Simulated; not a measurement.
Entries from a set of simulations; values are calculated unless marked as measured.

```json
{"subject": "Na6GeSb, from a guessed structure to a relaxed one", "lattice_ang": [[5.288, -0.0, 0.0], [-2.644, 4.5795, 0.0], [0.0, 0.0, 9.5846]], "atoms": [["Sb", 1.0, 0.0, 0.5], ["Ge", 0.6667, 0.3333, 1.0], ["Na", 0.6667, 0.3333, 0.3289], ["Na", 1.0, 0.0, 0.1704], ["Na", 1.0, 0.0, 0.8296], ["Na", 0.6667, 0.3333, 0.6711], ["Na", 0.3333, 0.6667, 0.5], ["Na", 0.3333, 0.6667, 1.0]], "method": "DFT, PBE, plane-wave PAW, files of the set soft_1, scalar-relativistic, no spin, cell and ions relaxed at zero pressure; PAW set soft_1 (and 1 further level or step)", "program": "unnamed code", "settings_of_one_run": "cutoff 420 eV, 6×6×3 k-mesh, Fermi-Dirac occupations, smearing width 0.05 eV, PAW set soft 1", "cost": "2 runs, 51 s in all on 4 threads of Arm Neoverse V1, shared host (the runs of this entry)", "notes": "Bands cross the Fermi level, so it is a metal or semimetal at this level. The electron count is odd, which forces that without spin polarisation or a larger cell. Spin-orbit coupling is left out, which can matter for elements this heavy.", "results": {"space_group_relaxed": "P-6m2", "conventional_cell": "a = 5.288, b = 5.288, c = 9.585 Å; α = 90.0°, β = 90.0°, γ = 120.0°", "volume_per_atom": "29.01 Å³ (guess 31.41)"}}
```

[Logs are printed without paths, hosts, clocks, repeated set-up lines and the standing remarks that a program may print on its own settings, such as how far it seeks lower states.]

[Hosts, paths, dates, database ids (printed as entryN), source tags and the programs' standing remarks are cut or masked in the printed files.]
